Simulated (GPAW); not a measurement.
Computed results, one entry a study.

```
O/Ta(100): work function by functional and basis
1.0
     3.31000    0.00000    0.00000
     0.00000    3.31000    0.00000
     0.00000    0.00000   26.98000
Ta O
5 1
Direct
  0.00000 0.00000 0.33358
  0.50000 0.50000 0.39492
  0.00000 0.00000 0.45626
  0.50000 0.50000 0.51960
  0.00000 0.00000 0.59008
  0.00000 0.00000 0.65425
# method: GPAW, PAW setups; slab in vacuum (and 2 further levels or steps)
# program: GPAW 26.7.0
# settings of one run: mode pw, cutoff 500 eV, PBE, k mesh (10, 10), fermi-dirac smearing, smearing width 0.1 eV, nbands 160, dipole on, probe 6.8 Å
# cost: 9 runs, 2.5 h in all on 1 thread of Arm Neoverse V1, shared host (the runs of this entry)
# notes: A step this large can push the bands of the two faces into overlap; where that closed the gap, the step is pinned by the semilocal gap, which is too small. The in-plane lattice was kept as typed, which isn’t the functional’s own and leaves some strain; spin-orbit coupling and temperature are left out.
# work function, upper and lower face: 8.572 and 3.991 eV
# dipole along the normal: -0.277 e Å
```

[Logs are printed without paths, hosts, clocks, repeated set-up lines and the standing remarks that a program may print on its own settings, such as how far it seeks lower states.]

[Hosts, paths, dates, database ids (printed as entryN), source tags and the programs' standing remarks are cut or masked in the printed files.]
